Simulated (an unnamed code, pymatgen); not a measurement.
# TiSb3: how the pattern answers P in place of Sb

Space group Fm-3m (no. 225), a = 7.2892 Å.

| site | atom | x | y | z |
| --- | --- | --- | --- | --- |
| 4b | Sb | 1/2 | 0 | 0 |
| 8c | Sb | 1/4 | 1/4 | 3/4 |
| 4a | Ti | 0 | 0 | 0 |

A made-up structure: cell and coordinates come from a PBE relaxation of a made-up starting structure.

Simulated with pymatgen: kinematic powder X-ray diffraction, neutral independent atoms without anomalous dispersion, Lorentz-polarisation factor of an unpolarised beam without monochromator; no thermal factor.

Radiation: Cu Kα1 X-rays, λ = 1.54056 Å; lines of intensity 0.1 or more. Sites are counted in the order of the table. The series: P in place of Sb, at the fixed cell. At x = 0.5 the mixed sites hold 0.5 Sb, 0.5 P (multiplicity 4); 0.5 Sb, 0.5 P (multiplicity 8), and the other members scale with x.

Line positions don't change along the series; relative intensities do. Lines of equal d are named together, the strongest family first.

| 2θ (°) | hkl | x = 0 | 0.05 | 0.3 | 0.5 |
| --- | --- | --- | --- | --- | --- |
| 21.09 | 111 | 7.3 | 6.9 | 4.5 | 2.5 |
| 24.40 | 200 | 3.9 | 3.7 | 2.4 | 1.3 |
| 34.78 | 220 | 100.0 | 100.0 | 100.0 | 100.0 |
| 41.03 | 311 | 4.1 | 3.9 | 2.6 | 1.4 |
| 42.95 | 222 | 1.2 | 1.1 | 0.8 | 0.4 |
| 50.01 | 400 | 17.4 | 17.4 | 17.2 | 17.1 |
| 54.85 | 331 | 1.8 | 1.7 | 1.1 | 0.6 |
| 56.41 | 420 | 1.7 | 1.6 | 1.1 | 0.6 |
| 62.35 | 422 | 35.1 | 35.1 | 34.8 | 34.4 |
| 66.61 | 511+333 | 1.4 | 1.3 | 0.9 | 0.5 |
| 73.42 | 440 | 10.8 | 10.8 | 10.7 | 10.5 |
| 77.39 | 531 | 1.4 | 1.3 | 0.9 | 0.5 |
| 78.70 | 442+600 | 0.8 | 0.8 | 0.5 | 0.3 |
| 83.88 | 620 | 15.3 | 15.3 | 15.1 | 15.0 |
| 87.73 | 533 | 0.5 | 0.5 | 0.3 | 0.2 |
| 89.01 | 622 | 0.5 | 0.5 | 0.3 | 0.2 |

Among lines that reach an intensity of 2 and stay in both lists, at x = 0.5 111 falls most (7.3 to 2.5). Each list is scaled to its own strongest line, so a change of that line moves all others; ratios of lines are what counts.

The contrast between Sb and P is 36 electrons for X-rays and 0.44 fm for neutrons (5.57 and 5.13 fm).

The same ends with neutrons of λ = 1.1545 Å (no thermal factor), 2θ from 2° to 85°, the lines of either list (24 at most); a dash means under 0.1:

```csv
2θ (°),hkl,x = 0,0.5
15.77,111,80.6,84.9
18.23,200,45.5,47.9
25.89,220,100.0,100.0
30.45,311,67.7,71.3
31.84,222,20.8,21.9
36.94,400,25.7,25.7
40.39,331,40.3,42.5
41.48,420,38.4,40.5
45.66,422,70.5,70.5
48.60,511+333,38.9,41.0
53.23,440,27.2,27.2
55.88,531,46.5,49.0
56.74,442+600,28.4,29.9
60.11,620,45.0,45.0
62.57,533,19.6,20.6
63.38,622,19.2,20.2
66.55,444,12.9,12.9
68.88,551+711,34.2,36.0
69.65,640,16.8,17.7
72.69,642,69.1,69.1
74.93,731+553,46.0,48.5
78.62,800,7.9,7.9
80.81,733,14.1,14.8
81.54,820+644,27.9,29.4
```

Wall times in the study that this comes from, which may hold more runs than are used here (TiSb3), all on 4 threads of Intel Xeon Platinum 8488C (Sapphire Rapids), shared host:

| program | run | level | atoms | k-mesh | cutoff | runs | wall time |
| --- | --- | --- | --- | --- | --- | --- | --- |
| pymatgen | X-ray powder pattern | – | – | – | – | 4 | 1.6 to 2.7 s each |
| pymatgen | neutron powder pattern | – | – | – | – | 2 | 1.6 to 2.4 s each |
| unnamed code | cell relaxation | PBE | 4 | 6×6×6 | 420 eV | 1 | 6 s |

[Logs are printed without paths, hosts, clocks, repeated set-up lines and the standing remarks that a program may print on its own settings, such as how far it seeks lower states.]

[A formula made up here can match a known compound.]
